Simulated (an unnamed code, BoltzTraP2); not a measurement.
**Strain and the band edges of KCuI2 (invented, CuAu-ordered zincblende type)**

Aim: how do the band edges of KCuI2 (invented, CuAu-ordered zincblende type) move and split under small strains? The cell was relaxed beforehand at this level; its volume lies 6.0 % under that of the starting entry.

Program: the unnamed code. Level of theory: DFT PBE, scalar-relativistic, plane waves, PAW. Results are calculated unless marked as measured.

### 1. Starting point

Symmetry: P-4m2, No. 115, tetragonal system. The conventional cell has a = 4.648 Å, b = 4.648 Å, c = 7.640 Å, α = 90.00°, β = 90.00°, γ = 90.00°. K has 4 I at 3.39 Å nearest. Nearest to Cu lie 4 I at 2.69 Å. Nearest to I lie 2 Cu at 2.69 Å and 2 K at 3.39 Å. Farther neighbours and most contacts between anions are not listed.

### 2. Tighter thresholds

The runs that follow take small differences, which need a base closer to rest than an ordinary relaxation gives.

The input, input.yaml:

```yaml
crystal:
  lattice:
    - [4.6478592486, 0.0, 0.0]
    - [0.0, 4.6478592486, 0.0]
    - [0.0, 0.0, 7.6402745577]
  atoms:
    - { symbol: K, position: [0.0, 0.0, 0.0] }
    - { symbol: Cu, position: [0.5, 0.5, 0.5] }
    - { symbol: I, position: [0.0, 0.5, 0.3227754594] }
    - { symbol: I, position: [0.5, 0.0, 0.6772245406] }
kpoints:
  mp_grid: { grid: [6, 6, 4] }
hamiltonian:
  xc: pbe
scf:
  occupations: { method: fixed }
output:
  forces: true
  stress: true
  eigenvalues: true
relax:
  adjacent_minimum: "off"
  f_tol: 0.001
  max_steps: 60
  cell: { stress_tol: 0.01 }
```

Run with:

```
$ dft run input.yaml --threads 2 --pin off --max-ram 5120MiB --backend cpu --events-out ev --progress --plain --runs-dir out
```

Numbers of over 12 decimals in the logs are rounded to 6 here.

The log of the run:

```text
Engine: dft, x86_64-unknown-linux-gnu
Pseudopotentials: kind: paw
Pseudopotential: K, paw, valence charge 9, recommended cutoff 420 eV (normal), K.paw
Pseudopotential: Cu, paw, valence charge 19, recommended cutoff 420 eV (normal), Cu.paw
Pseudopotential: I, paw, valence charge 17, recommended cutoff 420 eV (normal), I.paw
Functional definition: PBE
  parameter kappa = 0.804
[...]
F+E_penalty+E_count = -23191.60518849 eV   max|allowed force component| = 4.903e-4 eV/Å   (the final SCF, on the basis selected at the relaxed cell)
  cell:  # Å, volume = 165.0498 Å³
    - [4.6478592486, 0.0, 0.0]
    - [0.0, 4.6478592486, 0.0]
    - [0.0, 0.0, 7.6402745577]
  atoms:
    - { symbol: K, position: [0.0, 0.0, 0.0] }
    - { symbol: Cu, position: [0.5, 0.5, 0.5] }
    - { symbol: I, position: [0.0, 0.5, 0.3227754594] }
    - { symbol: I, position: [0.5, 0.0, 0.6772245406] }
[key lines of the parts left out:]
SCF converged after 8 iterations
Free energy (F): -23191.605188 eV
Fermi energy:    4.115025 eV
P = ⅓ Tr σ = 0.0033 GPa (0.033 kbar)
```

It took 5.8 s on 2 threads of AMD EPYC 9R45, shared host; peak memory 0.56 GiB.

Little changed from the start: no atom moved by 0.005 Å and no cell edge by 0.1 %.

This step gave:

```
free energy                         : -23191.6052 eV
pressure                            : 0.003264 GPa
energy per atom                     : -5797.9013 eV
volume per atom                     : 41.26 Å³
VBM k                               : 0, 0, -0.5
CBM k                               : 0, 0, 0
gap on the ground-state mesh        : 1.509 eV
direct gap on the ground-state mesh : 1.530 eV
```

### 3. Curvature at the band edges

Central differences along 13 directions give the curvature at each extremum. Two step lengths are used, which the caption names.

input.yaml, the sections that differ from step 2:

```yaml
scf:
  occupations: { method: gaussian, width: 0.01 }
  n_extra_bands: 10
output:
  eigenvalues: true
  eigenstates:
    kpoints:
      - [0.0, 0.0, 0.0]
      - [0.005917838, 0.0, 0.0]
      - [0.0, 0.005917838, 0.0]
      - [0.0, 0.0, 0.0097279]
      - [0.004184544, 0.004184544, 0.0]
      - [0.004184544, -0.004184544, 0.0]
      - [0.004184544, 0.0, 0.006878664]
      - [0.004184544, 0.0, -0.006878664]
      [... 204 more points cut here ...]
checkpoint:
  read: start.run
  write: ck
  compress: false
  write_wavefunctions: false
  write_every: 100000
# crystal, kpoints, hamiltonian: as in step 2
# relax: removed
```

The log of the run:

```text
Warning: checkpoint.read: basis.xc_grid differs: saved 2, current 1 (points along each axis for each point of the dense box; where the key is left out runs that use forces, runs that use the stress, dielectric runs by a finite field, finite-displacement phonons, runs of phonons.displacement_patterns under a GGA or a meta-GGA, phonons by method: dfpt, dielectric runs by the response, runs on support functions, runs on [...]
[...]
--- Band table (eV; the first three rows and the last of 30) ---
  k-point 0: bands = [... 27 lower, 3.2287, 4.0711, 4.0939, 4.0939, 5.6236, 7.2649, 8.0738, 9.0019, ... 6 higher]
  k-point 1: bands = [... 27 lower, 3.2293, 3.9528, 4.1045, 4.1045, 6.0511, 7.4146, 8.0289, 8.7505, ... 6 higher]
  k-point 2: bands = [... 27 lower, 3.2298, 3.8671, 4.1150, 4.1150, 6.6652, 7.3144, 7.9993, 8.6052, ... 6 higher]
  k-point 29: bands = [... 27 lower, 3.1391, 3.1391, 3.4345, 3.5495, 8.2191, 8.2191, 8.4087, 8.6904, ... 6 higher]
[key lines of the parts left out:]
SCF converged after 3 iterations
Free energy (F): -23191.605221 eV
Fermi energy:    4.869354 eV
```

Elapsed: 16 s, on 2 threads; peak memory 0.95 GiB.

Numbers from this step:

```yaml
gap: 1.505 eV
least_direct_gap_at_the_extrema: 1.530 eV
```

Principal masses from central differences at 0.008 and 0.03 1/Å; none where several bands meet, where no mass tensor could be fitted or where the gap at the point is too small for a parabola. Band extrema:

| band | point | k1 | k2 | k3 | valleys in the zone | degeneracy | E - E_VBM (eV) | direct gap there (eV) | m1 (m_e) | m2 (m_e) | m3 (m_e) | DOS mass of one valley (m_e) | conductivity mass (m_e) | non-parabolicity (1/eV) |
| --- | --- | --- | --- | --- | --- | --- | --- | --- | --- | --- | --- | --- | --- | --- |
| conduction | Γ | 0 | 0 | 0 | 1 | 1 | 1.505 | 1.53 | 0.272 | 0.272 | 0.318 | 0.286 | 0.285 | - |
| conduction | R | 0 | -0.5 | -0.5 | 2 | 1 | 2.47 | 2.658 | 0.23 | 0.712 | 2.82 | 0.773 | 0.492 | - |
| valence | Z | 0 | 0 | -0.5 | 1 | 2 | -0.0037 | 2.55 | - | - | - | - | - | - |
| valence | Γ-M 0.13 | 0.0625 | 0.0625 | 0 | 4 | 1 | 0 | 1.692 | 1.33 | 1.61 | 3.54 | 1.97 | 1.81 | - |

The refined gap is 1.505 eV, 4 meV under the value on the ground-state mesh, which misses an extremum. Spin–orbit coupling is left out, and with these heavy atoms it can move the edges and change the masses.

### 4. Strained cell: uniform, +0.5 %

Uniform scaling of the cell gives the volume potentials and the stiffness against it.

The cell differs from the one that the last finished run ended in (a 4.648 → 4.671 Å, b 4.648 → 4.671 Å, c 7.640 → 7.678 Å).

The input, input.yaml:

```yaml
crystal:
  lattice:
    - [4.6710985448, 0.0, 0.0]
    - [0.0, 4.6710985448, 0.0]
    - [0.0, 0.0, 7.6784759305]
  atoms:
    - { symbol: K, position: [0.0, 0.0, 0.0] }
    - { symbol: Cu, position: [0.5, 0.5, 0.5] }
    - { symbol: I, position: [0.0, 0.5, 0.3227754594] }
    - { symbol: I, position: [0.5, 0.0, 0.6772245406] }
kpoints:
  mp_grid: { grid: [6, 6, 4] }
hamiltonian:
  xc: pbe
scf:
  occupations: { method: gaussian, width: 0.01 }
  n_extra_bands: 7
output:
  forces: true
  stress: true
  eigenvalues: true
  eigenstates:
    kpoints:
      - [0.0, 0.0, 0.0]
      - [-0.062533171, -0.062533171, 0.0]
      - [-0.062533171, 0.062533171, 0.0]
  write_potential: true
  volumetric_format: npy
relax:
  adjacent_minimum: "off"
  f_tol: 0.002
  max_steps: 30
```

The log of the run:

```text
[...]
k-point 29: bands = [... 27 lower, 3.0393, 3.0393, 3.3346, 3.4396, 8.0983, 8.0983, 8.2760, 8.5324, ... 3 higher]
--- Relaxed structure (2 steps of the walk, 2 accepted, 0 SCFs on fresh bases) ---
  F+E_penalty+E_count = -23191.60329091 eV   max|allowed force component| = 1.190e-3 eV/Å
  atoms:
    - { symbol: K, position: [0, 0.0, 0] }
    - { symbol: Cu, position: [0.5, 0.5, 0.5] }
    - { symbol: I, position: [0, 0.5, 0.323420] }
    - { symbol: I, position: [0.5, 0.0, 0.676580] }
[key lines of the parts left out:]
SCF converged after 6 iterations
Free energy (F): -23191.603291 eV
Fermi energy:    4.730091 eV
P = ⅓ Tr σ = -0.2457 GPa (-2.457 kbar)
```

It took 5.9 s on 2 threads; peak memory 0.56 GiB.

Hardly anything moved in the relaxation; the energy changed by under 0.2 meV an atom.

From the run's Fermi level; bands 1 to 31 are filled. Levels at the listed points:

| k1 | k2 | k3 | band 29 (eV) | band 30 (eV) | band 31 (eV) | band 32 (eV) | band 33 (eV) | band 34 (eV) |
| --- | --- | --- | --- | --- | --- | --- | --- | --- |
| 0 | 0 | 0 | -0.7853 | -0.7623 | -0.7623 | 0.743 | 2.424 | 3.185 |
| -0.0625 | -0.0625 | 0 | -0.8702 | -0.8305 | -0.7366 | 0.9277 | 2.537 | 3.257 |
| -0.0625 | 0.0625 | 0 | -0.8702 | -0.8305 | -0.7366 | 0.9277 | 2.537 | 3.257 |

The pressure is -0.25 GPa.

### 5. Strained cell: uniform, -0.5 %

The opposite sign, so that central differences cancel the even orders.

The cell differs from the one that the last finished run ended in (a 4.671 → 4.625 Å, b 4.671 → 4.625 Å, c 7.678 → 7.602 Å).

input.yaml, as its differences from that of step 4:

```diff
@@ -2,5 +2,5 @@
   lattice:
-    - [4.6710985448, 0.0, 0.0]
-    - [0.0, 4.6710985448, 0.0]
-    - [0.0, 0.0, 7.6784759305]
+    - [4.6246199524, 0.0, 0.0]
+    - [0.0, 4.6246199524, 0.0]
+    - [0.0, 0.0, 7.6020731849]
   atoms:
```

The log of the run:

```text
[...]
Crystal: 4 atoms, lattice volume = 162.586 Å³
Basis set: ecut = 420 eV, 3209 PW (Γ), exchange–correlation on 64×64×108 points (8 copies of the dense FFT grid, shifted against one another)
Bands: 38, of which v1, the nominal top of the filled ones, is band 31 counted from 1 (30 counted from 0)
Symmetry: 8 space group operations
[...]
k-point 29: bands = [... 27 lower, 3.2411, 3.2411, 3.5360, 3.6615, 8.3414, 8.3414, 8.5437, 8.8481, ... 3 higher]
--- Relaxed structure (2 steps of the walk, 2 accepted, 0 SCFs on fresh bases) ---
  F+E_penalty+E_count = -23191.60311630 eV   max|allowed force component| = 7.302e-4 eV/Å
  atoms:
    - { symbol: K, position: [0, 0.0, 0] }
    - { symbol: Cu, position: [0.500000, 0.500000, 0.5] }
    - { symbol: I, position: [0, 0.500000, 0.322047] }
    - { symbol: I, position: [0.500000, 0.0, 0.677953] }
[key lines of the parts left out:]
SCF converged after 6 iterations
Free energy (F): -23191.603116 eV
Fermi energy:    5.011123 eV
P = ⅓ Tr σ = 0.2703 GPa (2.703 kbar)
```

It took 6.2 s on 2 threads; peak memory 0.53 GiB.

The steps of the relaxation:

| step | energy less that of the first step (eV) | largest force component (eV/Å) |
| --- | --- | --- |
| 1 | 0.0000 | 0.0246 |
| 2 | -0.0001 | 0.0007 |

The run keeps the 8 symmetry operations that it works with, so distortions that break them were not tested.

The relaxed structure:

```xyz
4
Lattice="4.6246 0.0000 0.0000 0.0000 4.6246 0.0000 0.0000 0.0000 7.6021" Properties=species:S:1:pos:R:3 pbc="T T T"
K     0.0000    0.0000    0.0000
Cu    2.3123    2.3123    3.8010
I     0.0000    2.3123    2.4482
I     2.3123    0.0000    5.1539
```

From the run's Fermi level; bands 1 to 31 are filled. Levels at the listed points:

| k1 | k2 | k3 | band 29 (eV) | band 30 (eV) | band 31 (eV) | band 32 (eV) | band 33 (eV) | band 34 (eV) |
| --- | --- | --- | --- | --- | --- | --- | --- | --- |
| 0 | 0 | 0 | -0.8116 | -0.7889 | -0.7889 | 0.7658 | 2.367 | 3.223 |
| -0.0625 | -0.0625 | 0 | -0.8991 | -0.8602 | -0.7654 | 0.9557 | 2.487 | 3.306 |
| -0.0625 | 0.0625 | 0 | -0.8991 | -0.8602 | -0.7654 | 0.9557 | 2.487 | 3.306 |

The pressure is 0.27 GPa.

From the first step to the last the energy fell by 0.000 eV, and the largest move was 0.006 Å (I3 and 1 other atom alike).

### 6. Strained cell: along x, +0.5 %

A stretch along x gives the potentials and stresses for that axis.

The cell differs from the one that the last finished run ended in (a 4.625 → 4.671 Å, b 4.625 → 4.648 Å, c 7.602 → 7.640 Å).

input.yaml, as its differences from that of step 5:

```diff
@@ -2,5 +2,5 @@
   lattice:
-    - [4.6246199524, 0.0, 0.0]
-    - [0.0, 4.6246199524, 0.0]
-    - [0.0, 0.0, 7.6020731849]
+    - [4.6710985448, 0.0, 0.0]
+    - [0.0, 4.6478592486, 0.0]
+    - [0.0, 0.0, 7.6402745577]
   atoms:
```

The log of the run:

```text
[...]
Crystal: 4 atoms, lattice volume = 165.875 Å³
Basis set: ecut = 420 eV, 3209 PW (Γ), exchange–correlation on 64×64×108 points (8 copies of the dense FFT grid, shifted against one another)
Bands: 38, of which v1, the nominal top of the filled ones, is band 31 counted from 1 (30 counted from 0)
Symmetry: 4 space group operations
[...]
k-point 47: bands = [... 27 lower, 3.1007, 3.1035, 3.4007, 3.5105, 8.1764, 8.1870, 8.3722, 8.6468, ... 3 higher]
--- Relaxed structure (4 steps of the walk, 4 accepted, 0 SCFs on fresh bases) ---
  F+E_penalty+E_count = -23191.60486810 eV   max|allowed force component| = 3.990e-4 eV/Å
  atoms:
    - { symbol: K, position: [0, 0, -0.000340887] }
    - { symbol: Cu, position: [0.5, 0.500000, 0.499764] }
    - { symbol: I, position: [0, 0.500000, 0.323378] }
    - { symbol: I, position: [0.5, 0, 0.677200] }
[key lines of the parts left out:]
SCF converged after 5 iterations
Free energy (F): -23191.604868 eV
Fermi energy:    4.822753 eV
P = ⅓ Tr σ = -0.0742 GPa (-0.742 kbar)
```

Elapsed: 16 s, on 2 threads; peak memory 0.61 GiB.

Hardly anything moved in the relaxation; the energy changed by under 0.2 meV an atom.

From the run's Fermi level; bands 1 to 31 are filled. Levels at the listed points:

| k1 | k2 | k3 | band 29 (eV) | band 30 (eV) | band 31 (eV) | band 32 (eV) | band 33 (eV) | band 34 (eV) |
| --- | --- | --- | --- | --- | --- | --- | --- | --- |
| 0 | 0 | 0 | -0.7957 | -0.7801 | -0.7701 | 0.7497 | 2.402 | 3.192 |
| -0.0625 | -0.0625 | 0 | -0.884 | -0.8438 | -0.7476 | 0.936 | 2.517 | 3.267 |
| -0.0625 | 0.0625 | 0 | -0.884 | -0.8438 | -0.7476 | 0.936 | 2.517 | 3.267 |

### 7. Strained cell: along x, -0.5 %

The opposite sign, so that central differences cancel the even orders.

The cell differs from the one that the last finished run ended in (a 4.671 → 4.625 Å).

input.yaml, as its differences from that of step 6:

```diff
@@ -2,3 +2,3 @@
   lattice:
-    - [4.6710985448, 0.0, 0.0]
+    - [4.6246199524, 0.0, 0.0]
     - [0.0, 4.6478592486, 0.0]
```

The log of the run:

```text
[...]
Crystal: 4 atoms, lattice volume = 164.225 Å³
Basis set: ecut = 420 eV, 3209 PW (Γ), exchange–correlation on 64×64×108 points (8 copies of the dense FFT grid, shifted against one another)
Bands: 38, of which v1, the nominal top of the filled ones, is band 31 counted from 1 (30 counted from 0)
Symmetry: 4 space group operations
[...]
--- Relaxed structure (4 steps of the walk, 4 accepted, 0 SCFs on fresh bases) ---
  F+E_penalty+E_count = -23191.60486041 eV   max|allowed force component| = 3.466e-4 eV/Å
  atoms:
    - { symbol: K, position: [0.0, 0.0, 0.000318654] }
    - { symbol: Cu, position: [0.5, 0.500000, 0.500286] }
    - { symbol: I, position: [0.0, 0.500000, 0.322133] }
    - { symbol: I, position: [0.5, 0.0, 0.677263] }
[key lines of the parts left out:]
SCF converged after 5 iterations
Free energy (F): -23191.604860 eV
Fermi energy:    4.921156 eV
P = ⅓ Tr σ = 0.0824 GPa (0.824 kbar)
```

It took 16 s on 2 threads; peak memory 0.62 GiB.

No atom moved by 0.005 Å in the relaxation.

From the run's Fermi level; bands 1 to 31 are filled. Levels at the listed points:

| k1 | k2 | k3 | band 29 (eV) | band 30 (eV) | band 31 (eV) | band 32 (eV) | band 33 (eV) | band 34 (eV) |
| --- | --- | --- | --- | --- | --- | --- | --- | --- |
| 0 | 0 | 0 | -0.8059 | -0.7857 | -0.7755 | 0.7538 | 2.384 | 3.213 |
| -0.0625 | -0.0625 | 0 | -0.8909 | -0.8505 | -0.7588 | 0.9422 | 2.503 | 3.292 |
| -0.0625 | 0.0625 | 0 | -0.8909 | -0.8505 | -0.7588 | 0.9422 | 2.503 | 3.292 |

### 8. Strained cell: along z, +0.5 %

A stretch along z gives the potentials and stresses for that axis.

The cell differs from the one that the last finished run ended in (a 4.625 → 4.648 Å, c 7.640 → 7.678 Å).

input.yaml, as its differences from that of step 7:

```diff
@@ -2,5 +2,5 @@
   lattice:
-    - [4.6246199524, 0.0, 0.0]
+    - [4.6478592486, 0.0, 0.0]
     - [0.0, 4.6478592486, 0.0]
-    - [0.0, 0.0, 7.6402745577]
+    - [0.0, 0.0, 7.6784759305]
   atoms:
```

The log of the run:

```text
[...]
Crystal: 4 atoms, lattice volume = 165.875 Å³
Basis set: ecut = 420 eV, 3209 PW (Γ), exchange–correlation on 64×64×108 points (8 copies of the dense FFT grid, shifted against one another)
Bands: 38, of which v1, the nominal top of the filled ones, is band 31 counted from 1 (30 counted from 0)
Symmetry: 8 space group operations
[...]
k-point 29: bands = [... 27 lower, 3.1133, 3.1133, 3.4020, 3.5170, 8.1723, 8.1723, 8.3477, 8.6188, ... 3 higher]
--- Relaxed structure (2 steps of the walk, 2 accepted, 0 SCFs on fresh bases) ---
  F+E_penalty+E_count = -23191.60486231 eV   max|allowed force component| = 1.299e-3 eV/Å
  atoms:
    - { symbol: K, position: [0.0, 0.0, 0.0] }
    - { symbol: Cu, position: [0.5, 0.5, 0.500000] }
    - { symbol: I, position: [0.0, 0.5, 0.322775] }
    - { symbol: I, position: [0.5, 0.0, 0.677225] }
[key lines of the parts left out:]
SCF converged after 4 iterations
Free energy (F): -23191.604862 eV
Fermi energy:    4.827210 eV
P = ⅓ Tr σ = -0.0973 GPa (-0.973 kbar)
```

It took 5.7 s on 2 threads; peak memory 0.55 GiB; 11 s of CPU time.

[end of part 1 of 2]

[Launcher and loader lines and one remark on files are left out of these logs.]

[Logs are printed without paths, hosts, clocks, repeated set-up lines and the standing remarks that a program may print on its own settings, such as how far it seeks lower states.]

[Hosts, paths, dates, database ids (printed as entryN), source tags and the programs' standing remarks are cut or masked in the printed files.]
